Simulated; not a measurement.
**CCH3 on Al(100), bridge start, 2x2 cell: photoemission fingerprints**

What would XPS and UPS show for CCH3 on Al(100), bridge start, 2x2 cell?

Method: DFT, PBE, plane-wave PAW, default files, scalar-relativistic.

## 1. The starting structure

The cell holds 5 atoms: 5 Al. Cell: a = 2.857 Å, b = 2.857 Å, c = 23.080 Å, α = 90.0°, β = 90.0°, γ = 90.0°. It derives from Al. Vacuum lies along c.

## 2. The clean face

The clean face is the reference for what the added atoms change.

File input.yaml:

```yaml
crystal:
  lattice:
    - [2.856711396, 0.0, 0.0]
    - [0.0, 2.856711396, 0.0]
    - [0.0, 0.0, 23.08]
  atoms:
    - { symbol: Al, position: [0.0, 0.0, 0.675043328] }
    - { symbol: Al, position: [0.5, 0.5, 0.587521664] }
    - { symbol: Al, position: [0.0, 0.0, 0.5] }
    - { symbol: Al, position: [0.5, 0.5, 0.412478336] }
    - { symbol: Al, position: [0.0, 0.0, 0.324956672] }
kpoints:
  mp_grid: { grid: [14, 14, 1] }
scf:
  occupations: { method: fermi_dirac, width: 0.05 }
  n_extra_bands: 12
hamiltonian:
  xc: pbe
  pseudopotentials: { kind: paw }
output:
  forces: true
  write_potential: true
  volumetric_format: []
  dos:
    projected: true
    de: 0.05
    e_range: [-30, 12]
    method: { smearing: { sigma: 0.1, scheme: gaussian } }
efield:
  axis: 3
  dipole_correction: true
relax:
  f_tol: 0.03
  max_steps: 50
  constraints: [{ sites: [2, 3, 4] }]
```

Started as:

```
$ dft run input.yaml --threads 4 --pin off --max-ram 12288MiB --backend cpu --events-out ev --progress --plain --runs-dir out
```

Numbers of over 12 decimals in the logs are rounded to 6 here.

Log:

```text
scf.n_extra_bands = 12 over 8 filled bands (N_el = 15.0): the run solves 20 bands
Engine: dft, aarch64-unknown-linux-gnu
Pseudopotentials: kind: paw
Pseudopotential: Al, paw, valence charge 3, recommended cutoff 420 eV (normal), Al.paw
Functional definition: PBE
  parameter kappa = 0.804
  parameter beta = 0.066725
  exchange = pbe_x(kappa = kappa, mu = beta*pi^2/3)
  correlation = pbe_c(beta = beta)
Crystal: 5 atoms, lattice volume = 188.351 Å³
Basis set: ecut = 420 eV, 3697 PW (Γ), exchange–correlation on 40×40×320 points (8 copies of the dense FFT grid, shifted against one another)
Bands: 20, of which v1, the nominal top of the filled ones, is band 8 counted from 1 (7 counted from 0)
Symmetry: 8 space group operations
k-points: 36 of 196
Non-local potential: Al, projectors of the file, l = 0: 2, l = 1: 2, l = 2: 1
PAW form: soft (Blöchl's): semilocal exchange-correlation on the pseudo side does not see the compensation charge
PAW one-centre angular grid: Al, 110 points (default); XC on 64 Gauss nodes
Initial density: superposition of atomic densities (neutral atoms: chi_scale 0, normalization atom), corrected by the library's trained network
Initial wavefunctions: pseudopotential atomic-orbital guess
Functional: x = pbe(κ = 0.804, μ = 0.219515), c = pbe(β = 0.066725)
SCF iter   1: F=—  HF=-2686.563468 eV  |F-HF|=—  |Δ(HF+E_count)|=         —  Δρ=1.00e-3  dr2=5.78e-3  ethr=1.77e-3  p=-0.000 e·Å  D=-1.46e-14 V/Å  ΔV_dip=0.00 eV  dr2_dipole=6.12e-7  V_vac-E_F(+/−)=4.17/4.17 eV  ⟨swp⟩=9.0  Hψ=5499  notcnv=0  defer=48
efield: sawtooth ramp at fractional position 0.9500 (placed from the atoms, in the widest stretch of the axis that holds none; the zero of the levels goes with the place), width 0.1000; the density the first Hamiltonian is built on has a dipole p = -0.000 e·Å; the dipole correction subtracts the counter field D = -1.46e-14 V/Å, which shifts the + side's vacuum level by +0.00 eV against the − side's; the planar-averaged density in the ramp window peaks in size at 1.2e-4 e/Å³
preconditioner: auto → LDOS  [metal: Δε(μ)=0.010 eV  Ē_g=8.641 eV  σ=0.050 eV  W_gap=0.05  n_scr=12 (ndim 8)  ℏωp=10.5 eV  f_vac=0.443  D(μ)=3.04/eV (n_scr^D=12)  β→1.0]
SCF iter   2: F=—  HF=-2686.563273 eV  |F-HF|=—  |Δ(HF+E_count)|=   1.95e-4  Δρ=3.86e-4  dr2=6.46e-4  ethr=3.85e-5  p=-0.000 e·Å  D=-7.08e-7 V/Å  ΔV_dip=0.00 eV  dr2_dipole=4.81e-7  V_vac-E_F(+/−)=4.29/4.29 eV  ⟨swp⟩=2.9  Hψ=1506  notcnv=0  defer=140
SCF iter   3: F=—  HF=-2686.563384 eV  |F-HF|=—  |Δ(HF+E_count)|=   1.11e-4  Δρ=1.05e-4  dr2=1.30e-4  ethr=4.31e-6  p=-0.000 e·Å  D=-2.58e-6 V/Å  ΔV_dip=0.00 eV  dr2_dipole=2.83e-8  V_vac-E_F(+/−)=4.29/4.29 eV  ⟨swp⟩=2.5  Hψ=892  notcnv=0  defer=140
iter 4 did not close the SCF: its close was put off for the readings that it lacked (scf_convergence_deferred on its scf_iter line)
SCF iter   4: F=-2686.563384 eV  HF=-2686.563380 eV  |F-HF|=4.02e-6  |Δ(HF+E_count)|=   3.75e-6  Δρ=3.29e-5  dr2=3.48e-6  ethr=8.69e-7  p=0.000 e·Å  D=7.74e-7 V/Å  ΔV_dip=-0.00 eV  dr2_dipole=1.32e-9  V_vac-E_F(+/−)=4.28/4.28 eV  ⟨swp⟩=2.3  Hψ=771  notcnv=0  defer=139
iter 5 did not close the SCF: its close was put off for the readings that it lacked (scf_convergence_deferred on its scf_iter line)
SCF iter   5: F=-2686.563385 eV  HF=-2686.563385 eV  |F-HF|=2.34e-7  |Δ(HF+E_count)|=   4.92e-6  Δρ=6.50e-6  dr2=1.37e-7  ethr=2.32e-8  p=0.000 e·Å  D=6.46e-8 V/Å  ΔV_dip=-0.00 eV  dr2_dipole=1.14e-10  V_vac-E_F(+/−)=4.28/4.28 eV  ⟨swp⟩=2.5  Hψ=993  notcnv=0  defer=139
SCF iter   6: F=-2686.563385 eV  HF=-2686.563385 eV  |F-HF|=5.95e-9  |Δ(HF+E_count)|=   2.63e-7  Δρ=1.50e-6  dr2=1.34e-8  ethr=9.15e-10  p=0.000 e·Å  D=3.14e-7 V/Å  ΔV_dip=-0.00 eV  dr2_dipole=5.69e-11  V_vac-E_F(+/−)=4.28/4.28 eV  ⟨swp⟩=13.4  Hψ=5200  notcnv=0
SCF 1 converged in 6 iterations: F = -2686.563385 eV  dr2 = 1.34e-8
  greatest PAW one-centre occupation: 0.476 electrons in one spin orbital (limit 2), on the Al atom at site 4 (counted from 0), in its partial waves of l = 0
relax step   1: F+E_penalty+E_count = -2686.56338523 eV  Δ(F+E_penalty+E_count) = +0.000e0 eV  max|allowed force component| = 7.741e-2 eV/Å  Δτ_max = 0.0000 Å  (6 SCF iters, dr2 threshold 2.25e-5 eV, accepted)
Initial density: handed on by an earlier stage of this run
Initial wavefunctions: those handed on with the density
iter 1 solved again at ethr=1.84e-4 eV; its pass at ethr=3.10e-3 eV (dr2=2.76e-2 eV) is discarded
SCF iter   1: F=—  HF=-2686.567429 eV  |F-HF|=—  |Δ(HF+E_count)|=         —  Δρ=9.74e-4  dr2=2.57e-2  ethr=1.84e-4  p=0.000 e·Å  D=3.10e-7 V/Å  ΔV_dip=-0.00 eV  dr2_dipole=6.62e-5  V_vac-E_F(+/−)=4.27/4.27 eV  ⟨swp⟩=2.0  Hψ=3077  notcnv=0  defer=165
efield: sawtooth ramp at fractional position 0.9500 (handed on by an earlier solve), width 0.1000; the density the first Hamiltonian is built on has a dipole p = 0.000 e·Å; the dipole correction subtracts the counter field D = 3.10e-7 V/Å, which shifts the + side's vacuum level by -0.00 eV against the − side's; the planar-averaged density in the ramp window peaks in size at 1.2e-6 e/Å³
preconditioner: auto → LDOS  [metal: Δε(μ)=0.017 eV  Ē_g=8.573 eV  σ=0.050 eV  W_gap=0.08  n_scr=12 (ndim 8)  ℏωp=10.5 eV  f_vac=0.437  D(μ)=3.34/eV (n_scr^D=12)  β→1.0]
SCF iter   2: F=—  HF=-2686.565454 eV  |F-HF|=—  |Δ(HF+E_count)|=   1.98e-3  Δρ=3.57e-4  dr2=1.93e-3  ethr=1.71e-4  p=0.000 e·Å  D=4.79e-4 V/Å  ΔV_dip=-0.01 eV  dr2_dipole=1.66e-4  V_vac-E_F(+/−)=4.28/4.29 eV  ⟨swp⟩=1.7  Hψ=616  notcnv=0  defer=165
SCF iter   3: F=—  HF=-2686.565228 eV  |F-HF|=—  |Δ(HF+E_count)|=   2.25e-4  Δρ=1.48e-4  dr2=2.77e-4  ethr=1.29e-5  p=0.001 e·Å  D=7.01e-4 V/Å  ΔV_dip=-0.02 eV  dr2_dipole=1.55e-5  V_vac-E_F(+/−)=4.27/4.29 eV  ⟨swp⟩=2.0  Hψ=888  notcnv=0  defer=165
SCF iter   4: F=—  HF=-2686.565211 eV  |F-HF|=—  |Δ(HF+E_count)|=   1.75e-5  Δρ=2.12e-5  dr2=3.01e-6  ethr=1.85e-6  p=0.001 e·Å  D=6.05e-4 V/Å  ΔV_dip=-0.01 eV  dr2_dipole=4.41e-8  V_vac-E_F(+/−)=4.27/4.29 eV  ⟨swp⟩=1.6  Hψ=613  notcnv=0  defer=165
SCF iter   5: F=—  HF=-2686.565542 eV  |F-HF|=—  |Δ(HF+E_count)|=   3.31e-4  Δρ=7.79e-6  dr2=4.04e-7  ethr=2.01e-8  p=0.001 e·Å  D=6.04e-4 V/Å  ΔV_dip=-0.01 eV  dr2_dipole=4.14e-8  V_vac-E_F(+/−)=4.27/4.29 eV  ⟨swp⟩=2.1  Hψ=932  notcnv=0  defer=165
SCF iter   6: F=-2686.565542 eV  HF=-2686.565542 eV  |F-HF|=7.24e-9  |Δ(HF+E_count)|=   1.49e-8  Δρ=1.95e-6  dr2=2.69e-8  ethr=6.67e-10  p=0.001 e·Å  D=6.12e-4 V/Å  ΔV_dip=-0.01 eV  dr2_dipole=1.06e-8  V_vac-E_F(+/−)=4.27/4.29 eV  ⟨swp⟩=15.1  Hψ=4861  notcnv=0
SCF 2 converged in 6 iterations: F = -2686.565542 eV  dr2 = 2.69e-8
  greatest PAW one-centre occupation: 0.477 electrons in one spin orbital (limit 2), on the Al atom at site 0 (counted from 0), in its partial waves of l = 0
relax step   2: F+E_penalty+E_count = -2686.56554158 eV  Δ(F+E_penalty+E_count) = -2.156e-3 eV  max|allowed force component| = 2.182e-2 eV/Å  Δτ_max = 0.0635 Å  (6 SCF iters, accepted)
NSCF: frozen V_eff on 36 k-points
the band table was solved once a step of the walk had ended and its energy, with any forces and stress, was formed, with the checks that follow a solve (6160 applications of the Hamiltonian). They found nothing against the state; the energy, forces and stress were not computed again (output.eigenvalues in the input reference)
WARN: The input density's exchange-correlation potential varies sharply where the density is thin. Do not read a vacuum level from v_tot or v_xc, or from such a field of the output density. On a cell that repeats whose density bears no net charge and no dipole along the vacuum's axis use v_es (v_loc + v_h of the components); under efield.dipole_correction with no amplitude use v_es + v_field, which holds any external [...]
SCF converged after 6 iterations
Free energy (F): -2686.565542 eV
Harris-Foulkes:  -2686.565542 eV  (|F-HF|=7.24e-9)
Internal energy: -2686.540505 eV  (E = F + TS)
E sigma→0 (E₀):  -2686.553023 eV
Entropy (-TS):   -0.025036 eV (-5.007 meV/atom)
Fermi energy:    1.121737 eV
Dipole field:    D = 0.000755 V/Å  (p = 0.000786 e·Å, saw-weighted, corrected)
Work function:   Φ+ = 4.2723 eV   Φ− = 4.2897 eV
Levels:          The Fermi level and band energies are counted from a zero that moves with the ramp; work functions are not
--- Per-component energies (eV) ---
  E_band       = -44.783108
  E_kinetic    = 108.490489
  E_local      = -2947.065158  (includes V_loc(G=0)·N_el)
  E_nonlocal   = 52.319272
  E_hartree    = 1450.174429
  E_xc         = -195.653782
  E_vxc        = -140.717444  (∫ρ·V_xc dr)
  E_paw        = -2336.479909  (= ΣΔE_a)
  E_vpaw       = -18.155421  (= ΣTr[D̂ρ^β])
  E_aug_tail   = -0.000011  (compensation charges beyond the density's cutoff)
  E_efield     = 0.000000  (sawtooth field / dipole correction)
  E_vefield    = -0.000208  (∫n·V_field dr)
  E_ewald      = 1181.674165
  E_smearing   = -0.025036  (= −TS)
  E_closure    = -0.000000  (closes the sum)
  Σ components = -2686.565542   (vs F -2686.565542, Δ=0.00e0)
--- Forces (eV/Å), atoms counted from 1 ---
  atom   1  Al    -0.00000000     0.00000000    -0.01418725
  atom   2  Al     0.00000000    -0.00000000     0.02182270
  atom   3  Al     0.00000000     0.00000000     0.08292747
  atom   4  Al    -0.00000000    -0.00000000    -0.00649635
  atom   5  Al    -0.00000000    -0.00000000    -0.08409900
  max |Σ_I F_I| component: 3.24e-5 eV/Å
--- Band table (eV; the first three rows and the last of 36) ---
  k-point 0: bands = [... 4 lower, -2.8504, -0.9852, 2.0760, 4.1664, 5.0401, 6.1710, 6.3111, 6.7111, ... 8 higher]
  k-point 1: bands = [... 4 lower, -2.7607, -0.8995, 2.1603, 4.2520, 5.0173, 5.1425, 5.8641, 6.2814, ... 8 higher]
  k-point 2: bands = [... 4 lower, -2.4922, -0.6429, 2.3760, 3.0957, 3.8695, 4.5609, 5.2711, 5.4119, ... 8 higher]
  k-point 35: bands = [... 4 lower, -0.1533, -0.0682, 0.6085, 0.7750, 0.7750, 1.0606, 2.1221, 2.4564, ... 8 higher]
--- Relaxed structure (2 steps of the walk, 2 accepted, 0 SCFs on fresh bases) ---
  F+E_penalty+E_count = -2686.56554158 eV   max|allowed force component| = 2.182e-2 eV/Å
  atoms:
    - { symbol: Al, position: [4.3180437505245866e-18, 0.0, 0.677794] }
    - { symbol: Al, position: [0.5, 0.5, 0.588761] }
    - { symbol: Al, position: [0.0, 0.0, 0.500000] }
    - { symbol: Al, position: [0.5, 0.5, 0.412478] }
    - { symbol: Al, position: [0.0, 0.0, 0.324957] }
```

Wall time 6.4 s (4 threads of Arm Neoverse V1, shared host); peak memory 0.47 GiB.

Relaxation path:

| step | energy less that of the first step (eV) | largest force component (eV/Å) |
| --- | --- | --- |
| 1 | 0.0000 | 0.0774 |
| 2 | -0.0022 | 0.0218 |

Forces are held to the 8 operations that the run works with; a distortion that breaks them can't arise in this run.

The atoms that moved most (Å):

| atom | dx | dy | dz | length |
| --- | --- | --- | --- | --- |
| Al1 | 0.000 | 0.000 | 0.063 | 0.063 |
| Al2 | 0.000 | 0.000 | 0.029 | 0.029 |

The relaxed structure:

```xyz
5
Lattice="2.8567 0.0000 0.0000 0.0000 2.8567 0.0000 0.0000 0.0000 23.0800" Properties=species:S:1:pos:R:3
Al    0.0000    0.0000   15.6435
Al    1.4284    1.4284   13.5886
Al    0.0000    0.0000   11.5400
Al    1.4284    1.4284    9.5200
Al    0.0000    0.0000    7.5000
```

This step gave:

* free energy: -2686.5655 eV
* energy at zero smearing: -2686.5530 eV
* smearing term TS: 0.02504 eV
* Fermi energy: 1.122 eV
* symmetry operations: 8
* zero of energy: Fermi level
* share of occupied states in no projected shell: 0.015 of the occupied states in the window
* DOS at the Fermi level: 3.269 states/eV/cell
* work function, upper face: 4.274 eV
* work function, lower face: 4.288 eV

This run's widths, added to any smearing of the DOS itself: Gaussian 0.2 eV, Lorentzian 0.1 eV plus 0.08 an eV of depth. The intensity by binding energy, zero at the Fermi level; values in % of the maximum within 13 eV:

| binding energy (eV) | 21.2 eV | 40.8 eV | 400 eV | 1486.7 eV | 5950 eV |
| --- | --- | --- | --- | --- | --- |
| -1.0 | 2.68 | 2.55 | 2.64 | 2.73 | 2.77 |
| -0.5 | 4.84 | 4.72 | 4.83 | 4.91 | 4.95 |
| 0.0 | 47.2 | 47.7 | 48.5 | 47.6 | 47.3 |
| 0.5 | 93.9 | 94.4 | 94.6 | 95.2 | 95.8 |
| 1.0 | 95.0 | 95.0 | 95.7 | 95.9 | 96.1 |
| 1.5 | 74.8 | 75.7 | 75.8 | 74.9 | 74.6 |
| 2.0 | 86.9 | 87.3 | 86.8 | 86.4 | 86.1 |
| 2.5 | 91.9 | 85.6 | 88.0 | 93.2 | 95.5 |
| 3.0 | 82.8 | 75.2 | 79.1 | 84.5 | 86.8 |
| 3.5 | 84.0 | 74.6 | 79.5 | 86.4 | 89.5 |
| 4.0 | 83.7 | 73.2 | 78.1 | 86.1 | 89.6 |
| 4.5 | 63.9 | 55.8 | 60.6 | 65.8 | 68.0 |
| 5.0 | 72.5 | 62.4 | 68.2 | 74.7 | 77.4 |
| 5.5 | 64.3 | 55.8 | 60.5 | 66.0 | 68.2 |
| 6.0 | 66.6 | 56.7 | 62.4 | 68.6 | 71.2 |
| 6.5 | 56.2 | 47.5 | 52.7 | 58.2 | 60.5 |
| 7.0 | 50.0 | 41.8 | 47.1 | 52.1 | 54.2 |
| 7.5 | 50.4 | 41.4 | 47.1 | 52.7 | 55.0 |
| 8.0 | 45.6 | 36.8 | 42.3 | 47.9 | 50.3 |
| 8.5 | 40.1 | 31.3 | 37.0 | 42.6 | 45.0 |
| 9.0 | 35.4 | 26.5 | 32.2 | 37.9 | 40.5 |
| 9.5 | 32.1 | 22.9 | 28.6 | 34.8 | 37.6 |
| 10.0 | 25.1 | 16.7 | 21.9 | 27.7 | 30.4 |
| 10.5 | 18.2 | 11.4 | 15.5 | 20.4 | 22.7 |
| 11.0 | 9.94 | 6.30 | 8.50 | 11.2 | 12.4 |
| 11.5 | - | 3.43 | 4.46 | 5.67 | 6.23 |
| 12.0 | - | 2.25 | 2.84 | 3.52 | 3.83 |

The planar mean, electrostatic potential oscillates, so the rows of the table below give means over windows of 2.02 Å about each position, cut where the curve ends. Its maxima inside the range that stand out by 2 % of the span (Å: eV): 8.5: -2.07, 10.5: -2.07, 12.5: -1.86, 14.6: -1.86. Its minima: 7.5: -5.87, 9.5: -6.07, 11.5: -6.08, 13.6: -6.05, 15.6: -5.87.

From the Fermi level. The planar mean, electrostatic potential by z; means over each step:

| z (Å) | planar mean, electrostatic potential (eV) |
| --- | --- |
| 1.01 | 4.29 |
| 3.03 | 4.29 |
| 5.05 | 4.03 |
| 7.07 | -3.08 |
| 9.09 | -4.63 |
| 11.11 | -4.64 |
| 13.13 | -4.53 |
| 15.15 | -4.38 |
| 17.17 | 2.00 |
| 19.19 | 4.26 |
| 21.21 | 4.27 |

Recipe: projected DOS times atomic cross section and asymmetry factor (linear light, 10° from the polarisation), occupied states only, Fermi edge at 300 K, a Lorentzian width of 0.1 eV growing by 0.08 eV per eV of binding energy, and a resolution of 0.2 eV. Each atom is damped by exp[−depth/(λ cos θ)], θ = 60° from the normal, λ from the universal curve. Curves are cut 10 eV under the photon energy, above any shell that the free atom's threshold puts out of reach, or at the lower edge of the window: 11.2 eV at 21.2 eV, 12.5 eV at 40.8 eV, 12.5 eV at 400 eV, 12.5 eV at 1486.7 eV and 12.5 eV at 5950 eV. Matrix elements of the solid and inelastic losses aren't modelled, nor non-dipole terms, which matter above 3 keV.

Share of each shell in the spectrum's area (%), by photon energy:

| shell | 21.2 eV | 40.8 eV | 400 eV | 1486.7 eV | 5950 eV |
| --- | --- | --- | --- | --- | --- |
| Al 3s | 81.2 | 54.4 | 63.6 | 87.2 | 97.2 |
| Al 3p | 18.8 | 45.6 | 36.4 | 12.8 | 2.8 |

At the Fermi level the DOS is 3.27 states/eV a cell, and on the broadened curves Al 3p holds 72 % of the total there.

(Continued in part 2 of 5.)

[Logs are printed without paths, hosts, clocks, repeated set-up lines and the standing remarks that a program may print on its own settings, such as how far it seeks lower states.]

[Hosts, paths, dates, database ids (printed as entryN), source tags and the programs' standing remarks are cut or masked in the printed files.]

[Maps of the electrostatic potential energy from the program leave out the sawtooth potential of an applied field or a dipole correction, so their vacuum need not be flat; work functions include it.]
